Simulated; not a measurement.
# What other settings do to the phonons of BiB (model cell, started as layered BN type)

Wanted: the effect of changed and faulty phonon settings on BiB (model cell, started as layered BN type).

Method: DFT LDA, scalar-relativistic, plane waves, PAW.

The structure was built from a prototype and need not be the compound's stable phase.

## 1. Starting point

Symmetry: P6_3/mmc, No. 194, hexagonal system. The conventional cell has a = 4.162 Å, b = 4.162 Å, c = 5.333 Å, α = 90.00°, β = 90.00°, γ = 120.00°. B has 5 Bi at 2.40 to 2.67 Å nearest. Nearest to Bi lie 5 B at 2.40 to 2.67 Å. Farther neighbours are not listed.

## 2. Zone-centre response

The cell comes from relaxations at this level that are not shown. The zone centre comes first: it holds the modes that light can see, as far as symmetry allows. No field response is asked, since the mesh shows no gap.

Input file input.yaml:

```yaml
crystal:
  lattice:
    - [4.1624801381, -2.9003e-06, 0.0]
    - [-2.0812375574, 3.6048149925, 0.0]
    - [0.0, 0.0, 5.3326373303]
  atoms:
    - { symbol: B, position: [0.3333333333, 0.6666666667, 0.25] }
    - { symbol: B, position: [0.6666666667, 0.3333333333, 0.75] }
    - { symbol: Bi, position: [0.6666666667, 0.3333333333, 0.25] }
    - { symbol: Bi, position: [0.3333333333, 0.6666666667, 0.75] }
kpoints:
  mp_grid: { grid: [12, 12, 8] }
hamiltonian:
  xc: lda
scf:
  occupations: { method: methfessel_paxton, width: 0.2 }
output:
  eigenvalues: true
phonons:
  method: dfpt
```

Run with:

```
$ dft run input.yaml --threads 4 --pin off --max-ram 7168MiB --backend cpu --events-out ev --progress --plain --runs-dir out
```

Numbers of over 12 decimals in the logs are rounded to 6 here.

The log of the run:

```text
Engine: dft, x86_64-unknown-linux-gnu
Pseudopotentials: kind: paw
Pseudopotential: B, paw, valence charge 3, recommended cutoff 420 eV (normal), B.paw
Pseudopotential: Bi, paw, valence charge 15, recommended cutoff 420 eV (normal), Bi.paw
Functional definition: SPW92
  exchange = slater_x
  correlation = pw_c
Crystal: 4 atoms, lattice volume = 80.016 Å³
Basis set: ecut = 420 eV, 1559 PW (Γ), exchange–correlation on 60×60×72 points (8 copies of the dense FFT grid, shifted against one another)
Bands: 22, of which v1, the nominal top of the filled ones, is band 18 counted from 1 (17 counted from 0)
Symmetry: 24 space group operations
k-points: 320 of 1152 (irreducible under 2 space group operations, time reversal used)
Non-local potential: B, projectors of the file, l = 0: 2, l = 1: 2, l = 2: 1
Non-local potential: Bi, projectors of the file, l = 0: 2, l = 1: 2, l = 2: 2, l = 3: 2
PAW form: soft (Blöchl's): semilocal exchange-correlation on the pseudo side does not see the compensation charge
PAW frozen core: B, regenerated for the run's functional, and the local potential with it (the file was generated under x = pbe(κ = 0.804, μ = 0.219515), c = pbe(β = 0.066725))
PAW frozen core: Bi, regenerated for the run's functional, and the local potential with it (the file was generated under x = pbe(κ = 0.804, μ = 0.219515), c = pbe(β = 0.066725))
PAW one-centre angular grid: B, 110 points (default); XC on 64 Gauss nodes
PAW one-centre angular grid: Bi, 590 points (default); XC on 64 Gauss nodes
Initial density: superposition of atomic densities (neutral atoms: chi_scale 0, normalization atom), corrected by the library's trained network
Initial wavefunctions: pseudopotential atomic-orbital guess
Functional: x = slater, c = lda
SCF iter   1: F=—  HF=-24466.469499 eV  |F-HF|=—  |Δ(HF+E_count)|=         —  Δρ=7.18e-3  dr2=5.84e-2  ethr=1.77e-3  ⟨swp⟩=5.1  Hψ=32650  notcnv=0
preconditioner: auto → LDOS  [metal: Δε(μ)=0.031 eV  Ē_g=17.772 eV  σ=0.200 eV  W_gap=0.13  n_scr=22 (ndim 8)  ℏωp=24.9 eV  f_vac=0.018  D(μ)=1.63/eV (n_scr^D=8)  β→1.0]
SCF iter   2: F=—  HF=-24466.452090 eV  |F-HF|=—  |Δ(HF+E_count)|=   1.74e-2  S|Δr|=    0.00e0  Δρ=1.42e-3  dr2=7.86e-4  ethr=1.62e-4  ⟨swp⟩=2.1  Hψ=10960  notcnv=0
SCF iter   3: F=—  HF=-24466.452101 eV  |F-HF|=—  |Δ(HF+E_count)|=   1.10e-5  S|Δr|=    0.00e0  Δρ=4.87e-4  dr2=1.45e-4  ethr=2.18e-6  ⟨swp⟩=2.0  Hψ=12803  notcnv=0
SCF iter   4: F=—  HF=-24466.452027 eV  |F-HF|=—  |Δ(HF+E_count)|=   7.40e-5  S|Δr|=    0.00e0  Δρ=7.89e-5  dr2=6.98e-6  ethr=4.03e-7  ⟨swp⟩=2.0  Hψ=12744  notcnv=0
SCF iter   5: F=—  HF=-24466.452022 eV  |F-HF|=—  |Δ(HF+E_count)|=   5.82e-6  S|Δr|=    0.00e0  Δρ=1.23e-5  dr2=1.24e-7  ethr=1.94e-8  ⟨swp⟩=3.0  Hψ=13994  notcnv=0
SCF iter   6: F=—  HF=-24466.452025 eV  |F-HF|=—  |Δ(HF+E_count)|=   3.37e-6  S|Δr|=    0.00e0  Δρ=1.13e-6  dr2=7.88e-10  ethr=3.44e-10  ⟨swp⟩=3.0  Hψ=13103  notcnv=0
SCF iter   7: F=—  HF=-24466.452025 eV  |F-HF|=—  |Δ(HF+E_count)|=  1.75e-10  S|Δr|=    0.00e0  Δρ=1.58e-7  dr2=2.47e-11  ethr=2.19e-12  ⟨swp⟩=2.3  Hψ=11010  notcnv=0
SCF iter   8: F=-24466.452025 eV  HF=-24466.452025 eV  |F-HF|=7.28e-12  |Δ(HF+E_count)|=  1.46e-10  S|Δr|=    0.00e0  Δρ=1.51e-8  dr2=1.62e-13  ethr=1.00e-12  ⟨swp⟩=6.3  Hψ=36473  notcnv=0
SCF 1 converged in 8 iterations: F = -24466.452025 eV  dr2 = 1.62e-13
  greatest PAW one-centre occupation: 0.988 electrons in one spin orbital (limit 2), on the Bi atom at site 3 (counted from 0), in its partial waves of l = 2
DFPT response loops at Γ: preconditioner auto → Kerker (q_TF=auto, 2.388 Å⁻¹) (partly filled bands, converged f_vac=0.012); β = 1.00, the filter's whole step (`scf.mixing.beta` (0.50) is not read by the response loops under this deck's `scf.mixing.preconditioner`; to damp them name `kerker` or `kerker_dos`, under which they read `scf.mixing.beta`, and type it under 1.00, their step now; both keys bind the ground state too); Broyden in place of MSR1
SCF converged after 8 iterations
Stability not checked: this state was not tested for a lower state beside it, because cold or Methfessel-Paxton smearing, or corrected tetrahedra, fill the levels in a way that the test cannot read (fill_not_monotonic; see scf.lower_state_search)
Free energy (F): -24466.452025 eV
Harris-Foulkes:  -24466.452025 eV  (|F-HF|=7.28e-12)
Internal energy: -24466.453569 eV  (E = F + TS)
E sigma→0 (E₀):  -24466.452411 eV
Entropy (-TS):   0.001544 eV (0.386 meV/atom)
Fermi energy:    10.358807 eV
--- Per-component energies (eV) ---
  E_band       = -170.839768
  E_kinetic    = 695.927444
  E_local      = -3072.874993  (includes V_loc(G=0)·N_el)
  E_nonlocal   = 1156.144145
  E_hartree    = 999.228628
  E_xc         = -361.443065
  E_vxc        = -361.145238  (∫ρ·V_xc dr)
  E_paw        = -20853.168486  (= ΣΔE_a)
  E_vpaw       = -587.347323  (= ΣTr[D̂ρ^β])
  E_aug_tail   = -0.001070  (compensation charges beyond the density's cutoff)
  E_ewald      = -3030.348070
  E_core_change = 0.081899  (= ΣΔE_core)
  E_smearing   = 0.001544  (= −TS)
  E_closure    = 0.000000  (closes the sum)
  Σ components = -24466.452025   (vs F -24466.452025, Δ=0.00e0)
--- Band table (eV; the first three rows and the last of 320) ---
  k-point 0: bands = [... 14 lower, 7.7741, 7.7741, 10.3778, 10.3778, 10.8010, 11.1391, 12.4827, 12.4827]
  k-point 1: bands = [... 14 lower, 7.8502, 7.8502, 9.9679, 10.2444, 10.2444, 12.0360, 12.5391, 12.5391]
  k-point 2: bands = [... 14 lower, 8.0733, 8.0733, 9.1053, 9.8840, 9.8840, 12.6723, 12.7266, 12.7266]
  k-point 319: bands = [... 14 lower, 6.3427, 6.3427, 11.1147, 11.1147, 12.1747, 12.1747, 13.9036, 13.9036]
--- Phonons (Γ-DFPT): 4 representative perturbations + reference, on 320 of 1152 k-points (Σ response iterations 12) ---
  k mesh reduced under 2 symmetry operations, with k and −k counted as one. Each operation leaves every solved perturbation unchanged. A smaller set is not used because it would not reduce the number of displacements times k-points to solve
  ASR residual: 1.210e-5 → 0.000e0 eV/Å²; symmetrization residual: 8.945e-5 eV/Å²
  ASR residual per site (eV/Å²): 1.21e-5 1.21e-5 1.04e-5 1.04e-5
  Γ frequencies (cm⁻¹): -135.13 -90.36 0.00 0.00 0.00 76.02 76.02 144.45 459.60 459.60 475.55 475.55
  non-analytic LO–TO correction: not included (Born effective charges unavailable; polar crystals: no LO–TO splitting at Γ)
```

Elapsed: 33 s, on 4 threads of Intel Xeon 6975P-C (Granite Rapids), shared host; peak memory 2.4 GiB; 2 min of CPU time.

This step gave:

```
volume per atom                                         : 20.00 Å³
gap on the k-mesh                                       : 0 eV
sum-rule residual before enforcement                    : 1.21e-5 eV/Å²
point group                                             : 6/mmm
highest optical mode at the zone centre (no LO-TO term) : 475.6 cm⁻¹
lowest optical zone-centre mode                         : -135.1 cm⁻¹
```

Patterns of degenerate modes are one choice out of their space. Modes at Γ, with each element's share of the kinetic energy (negative means imaginary):

```
mode  frequency (cm⁻¹)  symmetry  B %  Bi %
   1            -135.1       A2u   95     5
   2             -90.4       B1g   51    49
   3               0.0  acoustic    5    95
   4               0.0  acoustic    5    95
   5               0.0  acoustic    5    95
   6              76.0       E2g    4    96
   7              76.0       E2g    4    96
   8             144.4       B1g   49    51
   9             459.6       E1u   95     5
  10             459.6       E1u   95     5
  11             475.6       E2g   96     4
  12             475.6       E2g   96     4
```

Displacements in mode 1 (-135.1 cm⁻¹), the largest set to 1:
```
B1   0.00  0.00  1.00
B2   0.00  0.00  1.00
Bi3  0.00  0.00 -0.05
Bi4  0.00  0.00 -0.05
```

Displacements in mode 9 (459.6 cm⁻¹), the largest set to 1:
```
B1   1.00  0.00  0.00
B2   1.00  0.00  0.00
Bi3 -0.05  0.00  0.00
Bi4 -0.05  0.00  0.00
```

Before it was imposed, the acoustic sum rule was missed by 1.2e-5 eV/Å². Small misses are needed for a sound result but don't prove that mesh and cutoff are converged. The lowest optical mode is imaginary, 135.1i cm⁻¹, so the energy falls along it.

## 3. Response at finite wavevector

Stability and thermal properties need the whole zone. Linear response on a 3×3×2 q mesh gives force constants as far as a supercell of that size would.

input.yaml, as its differences from that of step 2:

```diff
@@ -20 +20,9 @@
   method: dfpt
+  qmesh: [3, 3, 2]
+  temperatures: { t_max: 1000, t_step: 50 }
+  qpath:
+    path:
+      - [[0.0, 0.0, 0.0], [0.5, 0.0, 0.0], [0.33333333, 0.33333333, 0.0], [0.0, 0.0, 0.0], [0.0, 0.0, 0.5], [0.5, 0.0, 0.5], [0.33333333, 0.33333333, 0.5], [0.0, 0.0, 0.5]]
+      - [[0.5, 0.0, 0.5], [0.5, 0.0, 0.0]]
+      - [[0.33333333, 0.33333333, 0.5], [0.33333333, 0.33333333, 0.0]]
+    npoints: 10
```

The log of the run:

```text
Warning: phonons: the dynamical matrix that this run interpolates holds no multipole term above the dipole-dipole one, and a site of this crystal is no centre of inversion, so its interpolated transverse optical and acoustic branches and sound speeds can stay off near Gamma, and the density of states and the thermodynamics with them. What a run solves at a wave vector of phonons.qpoints, Gamma apart, where the deck admits one, is free of this, and under fd what a larger phonons.supercell samples
[...]
Crystal: 4 atoms, lattice volume = 80.016 Å³
Basis set: ecut = 420 eV, 1559 PW (Γ), exchange–correlation on 60×60×72 points (8 copies of the dense FFT grid, shifted against one another)
Bands: 22, of which v1, the nominal top of the filled ones, is band 18 counted from 1 (17 counted from 0)
Symmetry: 24 space group operations
k-points: 95 of 1152
[...]
SCF iter   1: F=—  HF=-24466.469335 eV  |F-HF|=—  |Δ(HF+E_count)|=         —  Δρ=7.19e-3  dr2=5.85e-2  ethr=1.77e-3  ⟨swp⟩=5.1  Hψ=9639  notcnv=0
[...]
SCF iter   8: F=-24466.452025 eV  HF=-24466.452025 eV  |F-HF|=3.64e-12  |Δ(HF+E_count)|=  1.75e-10  S|Δr|=    0.00e0  Δρ=6.82e-8  dr2=2.27e-12  ethr=1.00e-12  ⟨swp⟩=6.6  Hψ=11415  notcnv=0
SCF 1 converged in 8 iterations: F = -24466.452025 eV  dr2 = 2.27e-12
[...]
iter 1 solved again at ethr=4.02e-8 eV; its pass at ethr=3.10e-3 eV (dr2=1.45e-5 eV) is discarded
SCF iter   1: F=—  HF=-24466.452029 eV  |F-HF|=—  |Δ(HF+E_count)|=         —  Δρ=5.85e-7  dr2=2.46e-10  ethr=4.02e-8  ⟨swp⟩=3.6  Hψ=16478  notcnv=0
eigensolver tolerance schedule: the retry pair's looser diagonalisation over-reported the residual by 58788.52 of it (diagonalisation noise at 3.21 of the residual, at the tolerance the schedule requests for it); recorded, not acted on — ethr = c·dr2/N_el stays at c = 1.0e-1
[...]
SCF iter   2: F=—  HF=-24466.452025 eV  |F-HF|=—  |Δ(HF+E_count)|=   3.56e-6  S|Δr|=    0.00e0  Δρ=8.04e-7  dr2=3.77e-10  ethr=1.00e-12  ⟨swp⟩=4.1  Hψ=6715  notcnv=0
[...]
SCF iter   5: F=-24466.452025 eV  HF=-24466.452025 eV  |F-HF|=3.64e-12  |Δ(HF+E_count)|=  7.28e-12  S|Δr|=    0.00e0  Δρ=1.06e-7  dr2=8.26e-12  ethr=1.00e-12  ⟨swp⟩=2.0  Hψ=4937  notcnv=0
SCF 2 converged in 5 iterations: F = -24466.452025 eV  dr2 = 8.26e-12
phonons: the bands overlap, so this run is a metal and interpolates without the dipole-dipole term. If the crystal is really an insulator or semiconductor, its LO-TO splitting is missing
NSCF: frozen V_eff on 95 k-points
[...]
DFPT response loops at q = (0, 0, 0) (fractional): preconditioner auto → Kerker (q_TF=auto, 2.388 Å⁻¹) (partly filled bands, converged f_vac=0.012); β = 1.00, the filter's whole step (`scf.mixing.beta` (0.50) is not read by the response loops under this deck's `scf.mixing.preconditioner`; to damp them name `kerker` or `kerker_dos`, under which they read `scf.mixing.beta`, and type it under 1.00, their step now; both keys bind the ground state too); Broyden in place of MSR1
[...]
SCF converged after 8 iterations
[...]
Free energy (F): -24466.452025 eV
[...]
Internal energy: -24466.453569 eV  (E = F + TS)
E sigma→0 (E₀):  -24466.452411 eV
Entropy (-TS):   0.001544 eV (0.386 meV/atom)
Fermi energy:    10.358807 eV
[...]
--- Band table (eV; the first three rows and the last of 95) ---
  k-point 0: bands = [... 14 lower, 7.7741, 7.7741, 10.3778, 10.3778, 10.8010, 11.1391, 12.4827, 12.4827]
  k-point 1: bands = [... 14 lower, 7.8502, 7.8502, 9.9679, 10.2444, 10.2444, 12.0360, 12.5391, 12.5391]
  k-point 2: bands = [... 14 lower, 8.0733, 8.0733, 9.1053, 9.8840, 9.8840, 12.6723, 12.7266, 12.7266]
  k-point 94: bands = [... 14 lower, 5.8673, 5.8673, 11.4893, 11.4893, 12.5282, 12.5282, 13.8387, 13.8387]
--- Phonons (Γ-DFPT): 4 representative perturbations + reference (Σ response iterations 12) ---
  ASR residual: 5.069e-5 → 0.000e0 eV/Å²; symmetrization residual: 4.050e-6 eV/Å²
  ASR residual per site (eV/Å²): 7.87e-6 7.87e-6 5.07e-5 5.07e-5
[...]
--- Phonons (arbitrary-q DFPT): 6 irreducible q on the 3×3×2 mesh ---
  q = [0.0000, 0.0000, 0.0000] (star 1, of the zone-centre solve; hermiticity 8.71e-7, symmetrization 3.02e-8): -135.13 -90.36 -0.00 0.00 0.00 76.02 76.02 144.45 459.60 459.60 475.55 475.55
  q = [0.0000, 0.0000, -0.5000] (star 1, 4 solved perturbations in 930 linear systems a pass and spin channel, the states on 370 of 1152 k-point pairs; hermiticity 7.81e-7, symmetrization 7.81e-8): 50.02 50.02 50.02 50.02 69.82 69.82 278.31 278.31 466.70 466.70 466.70 466.70
[...]
sum rule: each row above includes the acoustic sum rule's correction from the zone centre's row sums; it moved no ω² by more than (0.44 cm⁻¹)²
  mesh force constants: q→R imaginary residual 1.30e-16; ASR residual 5.069e-5 → 0.000e0 eV/Å²; symmetrization residual 7.105e-15 eV/Å²
  interpolated dispersion: 93 rows × 12 modes
  density of states and harmonic sums: on the 18×18×12 q-mesh, interpolated from the force constants of a 3×3×2 supercell (no non-analytic term)
  largest difference from the sums on the solved wave vectors: F 4.73e-2 eV, S 5.88e-5 and C_V 1.31e-5 eV/K
  zero-point energy: 0.149044 eV/cell   skipped modes (ω ≤ 0): 266, of them read as no rigid motion or as one in doubt: 263 (1.031e0 modes/cell left out, lowest -135.13 cm⁻¹)   left out of the sums: 8.60e-2 of the cell's modes: C_V's classical limit lies that fraction below 3 k_B per atom; for a crystal, a wire or a layer, F and S can be off by more, and a phonons.interpolated_qmesh denser along its periods is the remedy for the sampling
```

The job ended after 4.7 min (4 threads; peak memory 3.6 GiB).

This step gave:

| Quantity | Value |
| --- | --- |
| sum-rule residual before enforcement | 5.07e-5 eV/Å² |
| lowest frequency on the path | -135.1 cm⁻¹ |
| highest frequency on the path or at a solved wavevector | 475.6 cm⁻¹ |
| lowest mode on the q mesh (acoustic modes at Γ apart) | -135.1 cm⁻¹ |

Frequencies (cm⁻¹) solved at each irreducible wavevector; negative means imaginary. Frequencies by wavevector, by row:

```
q in reciprocal lattice units  star  mode 1  mode 2  mode 3  mode 4  mode 10  mode 11  mode 12
                        0 0 0     1  -135.1   -90.4       0       0    459.6    475.6    475.6
                     0 0 -0.5     1      50      50      50      50    466.7    466.7    466.7
                   0 0.3333 0     6  -112.2   -63.4    29.1    74.8    415.2    448.7    449.2
                0 0.3333 -0.5     6    46.3    46.3    63.2    63.2    429.8    439.9    439.9
              0.3333 0.3333 0     2  -114.7  -114.7    60.4    96.5    382.3    415.6    442.8
           0.3333 0.3333 -0.5     2    34.5    34.5    89.6    89.6    405.6    440.5    440.5
```

Symmetry leaves 6 wavevectors to solve. The lowest mode among them, the acoustic zeros apart, lies at Γ and is imaginary, 135.1i cm⁻¹, so the energy falls along it.

## 4. Test: a key typed from memory

The change under test: a key typed from memory. Against the base run the input also has no q mesh and a cap on SCF iterations.

input.yaml, the sections that differ from step 3:

```yaml
scf:
  occupations: { method: methfessel_paxton, width: 0.2 }
  max_iter: 60
phonons:
  method: dfpt
  tr2_ph: [2, 2, 2]
# crystal, kpoints, hamiltonian, output: as in step 3
```

The log of the run:

```text
Error: YAML parse error: error: line 22 column 3: unknown field `tr2_ph`, expected one of method, supercell, amplitude, qpath, qmesh, interpolated_qmesh, qpoints, eigenvectors, temperatures, dr2_threshold, exx_dynamical_matrix_threshold, symmetry_images, mixed_precision, dielectric, raman, dynamical_quadrupoles, non_analytic_term, field_mesh, carrier_screening, isolated, response_accuracy, lo_to_directions, rigid_mot [...]
  --> <input>:22:3
   |
20 | phonons:
21 |   method: dfpt
22 |   tr2_ph: [2, 2, 2]
   |   ^ unknown field `tr2_ph`, expected one of method, supercell, amplitude, qpath, qmesh, interpolated_qmesh, qpoints, eigenvectors, temperatures, dr2_threshold, exx_dynamical_matrix_threshold, symmetry_images, mixed_precision, dielectric, raman, dynamical_quadrupoles, non_analytic_term, field_mesh, carrier_screening, isolated, response_accuracy, lo_to_directions, rigid_motions, displaced_sites, displacement_patterns, masses, electron_phonon_deformation_potentials, third_order, lattice_thermal_conductivity, electrical_resistivity, superconductivity, electron_phonon_force_constants, electron_occupations, carrier_mobility, self_consistent, thermal_expansion, commensurate_couplings
```

Run time: 0.02 s. Hardware: 4 threads; peak memory 0.04 GiB.

The input was rejected at the start.

The program's message: “Error: YAML parse error: error: line 22 column 3: unknown field `tr2_ph`, expected one of method, supercell, amplitude, qpath, qmesh, interpolated_qmesh, qpoints, eigenvectors, temperatures, dr2_thres …”

A key was misspelt on purpose.

(Continued in part 2 of 2.)

[Logs are printed without paths, hosts, clocks, repeated set-up lines and the standing remarks that a program may print on its own settings, such as how far it seeks lower states.]

[Hosts, paths, dates, database ids (printed as entryN), source tags and the programs' standing remarks are cut or masked in the printed files.]
